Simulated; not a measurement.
# CsNbS3 (model cell, started as cubic perovskite with Nb in the octahedra), mode at q = (0, -0.5, -0.5) of 37.1i cm⁻¹, pattern of space group no. 129: energy from the parent against largest atomic shift, fitted and tested on a withheld row

System: CsNbS3 (model cell, started as cubic perovskite with Nb in the octahedra), mode at q = (0, -0.5, -0.5) of 37.1i cm⁻¹, pattern of space group no. 129, 2 Cs, 2 Nb and 6 S in the cell. Cell as run: a = 4.872, b = 6.890, c = 6.890 Å, angles 90.0, 90.0, 90.0°, 10 atoms. From the study “CsNbS3 (model cell, started as cubic perovskite with Nb in the octahedra): following an unstable mode”.

Method: DFT PBEsol, scalar-relativistic, plane waves, PAW; PAW set soft_1. Settings shared by all rows: cutoff 420 eV, Methfessel-Paxton occupations, smearing width 0.2 eV. Spin-orbit coupling is left out, which can matter for the heavy elements here. A phonon run warned that its eigensolver left some bands unconverged in a pass. The starting cell was built on a prototype and not taken from a measurement, so the phase need not exist.

The table, with one value held back:

```
largest atomic shift (Å)  energy from the parent (meV/atom)
                       0                               0.00
                    0.04                              -0.01
                    0.08                                  ?
                    0.14                               0.54
                    0.22                               3.94
                    0.32                              19.66
```

Fit the rows given and predict the energy from the parent at largest atomic shift = 0.08 Å.

**Law.** Measured from the parent, where it is zero, the energy is expanded in even powers of the amplitude, as for a mode whose two signs are alike. In symbols, E = c2 u² + c4 u⁴ + c6 u⁶, with energy from the parent in meV/atom.

**Fit.** Least squares on 4 rows gives c2 = -7.1156, c4 = 1725.53 and c6 = 2137.47.

```
largest atomic shift (Å)  computed     fit  computed − fit
                    0.04     -0.01  -0.007          -0.003
                    0.14      0.54   0.540           0.000
                    0.22      3.94   3.940           0.000
                    0.32     19.66  19.660           0.000
```

The quadratic term is negative, so the parent is unstable along this mode; the fit's minimum lies at u = 0.0453 Å, 0.00732 meV/atom down.

**Prediction.** At largest atomic shift = 0.08 Å the law predicts 0.026 meV/atom. The computed value is 0.01 meV/atom, 0.016 below the prediction. The row lies between fitted rows, so this is an interpolation.

Measured cost of this study's runs, whether or not they are used above (PBEsol, CsNbS3, cutoff 420 eV), all on 4 threads of Arm Neoverse V2, shared host:

| run | atoms | k-mesh | q-mesh | runs | wall time |
| --- | --- | --- | --- | --- | --- |
| SCF | 5 | 4×4×4 | – | 1 | 0.93 s |
| cell relaxation | 5 | 8×8×8 | – | 2 | 3.8 to 6.9 s each |
| DFPT phonons | 5 | 8×8×8 | – | 1 | 45 s |
| DFPT phonons | 5 | 8×8×8 | 2×2×2 | 1 | 3.1 min |
| SCF | 10 | 8×8×8 | – | 12 | 5.6 to 18 s each |
| cell relaxation | 10 | 8×8×8 | – | 3 | 47 s to 2 min each |
| cell relaxation | 10 | 6×6×6 | – | 3 | 24 to 28 s each |
| DFPT phonons | 10 | 6×6×6 | – | 3 | 5.3 to 6.5 min each |
| SCF | 10 | 8×6×6 | – | 6 | 9 to 11 s each |

[Logs are printed without paths, hosts, clocks, repeated set-up lines and the standing remarks that a program may print on its own settings, such as how far it seeks lower states.]

[Hosts, paths, dates, database ids (printed as entryN), source tags and the programs' standing remarks are cut or masked in the printed files.]
